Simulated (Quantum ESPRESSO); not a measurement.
# GaBAs2 (invented, CuAu-ordered zincblende type): band edges, effective masses and transport, part 4 of 7

Aim: where do the bands of GaBAs2 (invented, CuAu-ordered zincblende type) have their extrema, how heavy are electrons and holes, and what Seebeck coefficient follows?

Quantum ESPRESSO 7.5; DFT PBE, scalar-relativistic, plane waves, SSSP efficiency pseudopotentials.

So far, gap on the ground-state mesh (eV): step 2 (a first look on a coarse mesh) 0.857; step 3 (relaxing the structure) 0.425. The relaxed cell has a = 3.694, c = 5.416 Å (conventional setting).

## (5) Bands over the whole zone

A mesh of 16×16×12 points at fixed density shows where the extrema lie and feeds the interpolation.

Contents of nscf.in:

```
&CONTROL
  verbosity = 'high'
  calculation = 'nscf'
  prefix      = 'x'
  outdir      = './tmp'
  pseudo_dir  = './pseudo'
/
&SYSTEM
  nbnd = 23
  ibrav       = 0
  nat         = 4
  ntyp        = 3
  ecutwfc     = 60.0
  ecutrho     = 480.0
  occupations = 'fixed'
/
&ELECTRONS
  diago_full_acc = .true.
  diago_thr_init = 1.0d-9
  conv_thr         = 1.0d-12
  mixing_beta      = 0.7
  electron_maxstep = 100
/
ATOMIC_SPECIES
 B      10.8100  B.upf
 Ga     69.7230  Ga.upf
 As     74.9216  As.upf
CELL_PARAMETERS angstrom
     3.693808353    0.000000000    0.000000000
     0.000000000    3.693808353    0.000000000
     0.000000000    0.000000000    5.415677181
ATOMIC_POSITIONS crystal
 B      0.000000000   0.000000000   0.000000000
 Ga     0.500000000   0.500000000   0.500000000
 As     0.000000000   0.500000000   0.212161112
 As     0.500000000   0.000000000   0.787838888
K_POINTS automatic
 16 16 12 0 0 0
```

Run with:

```sh
> OMP_NUM_THREADS=1 mpirun -n 4 pw.x -nk 4 -in nscf.in > nscf.out
```

Output:

```text
[banner, memory and clock lines left out]
Program PWSCF v.7.5

     file Ga.upf: wavefunction(s)  4S renormalized

     Atomic positions and unit cell read from directory:
     ./tmp/x.save/

     Message from routine setup:
     using ibrav=0 with symmetry is DISCOURAGED, use correct ibrav instead

     G-vector sticks info

     bravais-lattice index     =            0
     lattice parameter (alat)  =       6.9803  a.u.
     unit-cell volume          =     498.6526 (a.u.)^3
     number of atoms/cell      =            4
     number of atomic types    =            3
     number of electrons       =        26.00
     number of Kohn-Sham states=           23
     kinetic-energy cutoff     =      60.0000  Ry
     charge density cutoff     =     480.0000  Ry
     Exchange-correlation= PBE
                           (   1   4   3   4   0   0   0)

     celldm(1)=   6.980286  celldm(2)=   0.000000  celldm(3)=   0.000000
     celldm(4)=   0.000000  celldm(5)=   0.000000  celldm(6)=   0.000000

     crystal axes: (cart. coord. in units of alat)
               a(1) = (   1.000000   0.000000   0.000000 )
               a(2) = (   0.000000   1.000000   0.000000 )
               a(3) = (   0.000000   0.000000   1.466150 )

     reciprocal axes: (cart. coord. in units 2 pi/alat)
               b(1) = (  1.000000  0.000000  0.000000 )
               b(2) = (  0.000000  1.000000  0.000000 )
               b(3) = (  0.000000  0.000000  0.682058 )

     PseudoPot. # 1 for B  read from file:
     ./pseudo/B.upf
     Pseudo is Ultrasoft + core correction, Zval =  3.0
     Using radial grid of  781 points,  4 beta functions with:
                l(1) =   0
                l(2) =   0
                l(3) =   1
                l(4) =   1
     Q(r) pseudized with  8 coefficients,  rinner =    1.100   1.100   1.100

     PseudoPot. # 2 for Ga read from file:
     ./pseudo/Ga.upf
     Pseudo is Projector augmented-wave + core cor, Zval = 13.0
     Shape of augmentation charge: PSQ
     Using radial grid of 1205 points,  6 beta functions with:
                l(1) =   0
                l(2) =   0
                l(3) =   1
                l(4) =   1
                l(5) =   2
                l(6) =   2
     Q(r) pseudized with 0 coefficients

     PseudoPot. # 3 for As read from file:
     ./pseudo/As.upf
     Pseudo is Ultrasoft + core correction, Zval =  5.0
     Using radial grid of 1209 points,  4 beta functions with:
                l(1) =   0
                l(2) =   0
                l(3) =   1
                l(4) =   1
     Q(r) pseudized with 0 coefficients

     atomic species   valence    mass     pseudopotential
     B                 3.00    10.81000     B ( 1.00)
     Ga               13.00    69.72300     Ga( 1.00)
     As                5.00    74.92160     As( 1.00)

      8 Sym. Ops. (no inversion) found

   Cartesian axes

     site n.     atom                  positions (alat units)
         1        B      tau(   1) = (   0.0000000   0.0000000   0.0000000  )
         2        Ga     tau(   2) = (   0.5000000   0.5000000   0.7330750  )
         3        As     tau(   3) = (   0.0000000   0.5000000   0.3110600  )
         4        As     tau(   4) = (   0.5000000   0.0000000   1.1550900  )

   Crystallographic axes

     site n.     atom                  positions (cryst. coord.)
         1        B      tau(   1) = (  0.0000000  0.0000000  0.0000000  )
         2        Ga     tau(   2) = (  0.5000000  0.5000000  0.5000000  )
         3        As     tau(   3) = (  0.0000000  0.5000000  0.2121611  )
         4        As     tau(   4) = (  0.5000000  0.0000000  0.7878389  )

     number of k points=   315
                       cart. coord. in units 2pi/alat
        k(    1) = (   0.0000000   0.0000000   0.0000000), wk =   0.0006510
        k(    2) = (   0.0000000   0.0000000   0.0568382), wk =   0.0013021
        k(    3) = (   0.0000000   0.0000000   0.1136764), wk =   0.0013021
        k(    4) = (   0.0000000   0.0000000   0.1705146), wk =   0.0013021
        k(    5) = (   0.0000000   0.0000000   0.2273528), wk =   0.0013021
        k(    6) = (   0.0000000   0.0000000   0.2841910), wk =   0.0013021
        [...]

                       cryst. coord.
        k(    1) = (   0.0000000   0.0000000   0.0000000), wk =   0.0006510
        k(    2) = (   0.0000000   0.0000000   0.0833333), wk =   0.0013021
        k(    3) = (   0.0000000   0.0000000   0.1666667), wk =   0.0013021
        k(    4) = (   0.0000000   0.0000000   0.2500000), wk =   0.0013021
        k(    5) = (   0.0000000   0.0000000   0.3333333), wk =   0.0013021
        k(    6) = (   0.0000000   0.0000000   0.4166667), wk =   0.0013021
        [...]

     Dense  grid:    88587 G-vectors     FFT dimensions: (  50,  50,  72)

     Smooth grid:    31303 G-vectors     FFT dimensions: (  36,  36,  54)

     Dynamical RAM for                 wfc:       1.37 MB

     Dynamical RAM for     wfc (w. buffer):       1.37 MB

     Dynamical RAM for           str. fact:       4.06 MB

     Dynamical RAM for           local pot:       0.00 MB

     Dynamical RAM for          nlocal pot:       2.51 MB

     Dynamical RAM for                qrad:       5.27 MB

     Dynamical RAM for          rho,v,vnew:       8.18 MB

     Dynamical RAM for           G-vectors:       5.31 MB

     Dynamical RAM for          h,s,v(r/c):       0.10 MB

     Dynamical RAM for          <psi|beta>:       0.01 MB

     Dynamical RAM for                 psi:       2.75 MB

     Dynamical RAM for                hpsi:       2.75 MB

     Dynamical RAM for                spsi:       2.75 MB

     Dynamical RAM for      wfcinit/wfcrot:       2.76 MB

     Dynamical RAM for           addusdens:      64.54 MB

     The potential is recalculated from file :
     ./tmp/x.save/charge-density

     Starting wfcs are   21 randomized atomic wfcs +    2 random wfcs
     Checking if some PAW data can be deallocated...
       PAW data deallocated on    3 nodes for type:  2

     Band Structure Calculation
     Davidson diagonalization with overlap

     Computing kpt #:     1  of    79 on this pool

     Computing kpt #:     2  of    79 on this pool

     Computing kpt #:     3  of    79 on this pool

     Computing kpt #:     4  of    79 on this pool

     Computing kpt #:     5  of    79 on this pool

     Computing kpt #:     6  of    79 on this pool

     Computing kpt #:     7  of    79 on this pool

     Computing kpt #:     8  of    79 on this pool

     Computing kpt #:     9  of    79 on this pool

     Computing kpt #:    10  of    79 on this pool

     Computing kpt #:    11  of    79 on this pool

     Computing kpt #:    12  of    79 on this pool

     Computing kpt #:    13  of    79 on this pool

     Computing kpt #:    14  of    79 on this pool

     Computing kpt #:    15  of    79 on this pool

     Computing kpt #:    16  of    79 on this pool

[...]
c_bands:  1 eigenvalues not converged

[...]
c_bands:  1 eigenvalues not converged

[...]
Computing kpt #:    72  of    79 on this pool

     Computing kpt #:    73  of    79 on this pool

     Computing kpt #:    74  of    79 on this pool

     Computing kpt #:    75  of    79 on this pool

     Computing kpt #:    76  of    79 on this pool

     Computing kpt #:    77  of    79 on this pool

     Computing kpt #:    78  of    79 on this pool

     Computing kpt #:    79  of    79 on this pool

     ethr =  1.00E-09,  avg # of iterations = 96.6

     End of band structure calculation

          k = 0.0000 0.0000 0.0000 (  3921 PWs)   bands (ev):

    -7.5550  -7.4369  -7.4369  -7.4047  -7.3925  -6.4331  -3.3385  -0.3061
     3.8534   3.8534   7.0690   7.6575   7.6575   8.2965   8.3526   9.5776
    10.6724  10.6724  11.0207  15.4567  17.2186  17.2186  17.5952

          k = 0.0000 0.0000 0.0568 (  3921 PWs)   bands (ev):

    -7.5570  -7.4370  -7.4370  -7.4034  -7.3925  -6.4051  -3.4556  -0.1476
     3.8746   3.8746   6.7405   7.5463   7.5463   8.3418   8.4748   9.7624
    10.8263  10.8263  10.9947  15.5594  17.0963  17.0963  17.1416

          k = 0.0000 0.0000 0.1137 (  3945 PWs)   bands (ev):

    -7.5621  -7.4372  -7.4372  -7.4003  -7.3925  -6.3224  -3.7471   0.2683
     3.9355   3.9355   6.0791   7.2732   7.2732   8.3309   8.7369  10.1955
    10.9730  11.2270  11.2270  15.7401  16.4297  16.7536  16.7536

          k = 0.0000 0.0000 0.1705 (  3933 PWs)   bands (ev):

    -7.5683  -7.4375  -7.4375  -7.3967  -7.3925  -6.1893  -4.1122   0.8420
     4.0274   4.0274   5.3259   6.9445   6.9445   8.3434   8.9342  10.5560
    11.1599  11.7683  11.7683  15.2582  16.2541  16.2541  16.5458

     [... levels at further points cut ...]
          k =-0.5000-0.5000-0.3410 (  3872 PWs)   bands (ev):

    -7.5325  -7.5325  -7.4338  -7.4073  -7.3668  -3.2119  -3.2119  -0.6142
     0.9151   2.9094   3.0977   3.2682   3.2682  11.9934  11.9934  12.2109
    12.2114  12.6816  12.8624  12.8624  13.2290  17.9664  17.9664

     highest occupied, lowest unoccupied level (ev):     7.6575    8.0822

     XML data file, pseudopotentials, collected wavefunctions
```

Elapsed: 5.8 min, on 4 MPI ranks of Arm Neoverse V1, shared host; peak memory 0.13 GiB; 23 min of CPU time.

This step gave:

```yaml
gap_on_the_band_mesh: 0.4246 eV
```

(Continued in part 5 of 7.)

[Launcher and loader lines and one remark on files are left out of these logs.]

[Logs are printed without paths, hosts, clocks, repeated set-up lines and the standing remarks that a program may print on its own settings, such as how far it seeks lower states.]

[Hosts, paths, dates, database ids (printed as entryN), source tags and the programs' standing remarks are cut or masked in the printed files.]
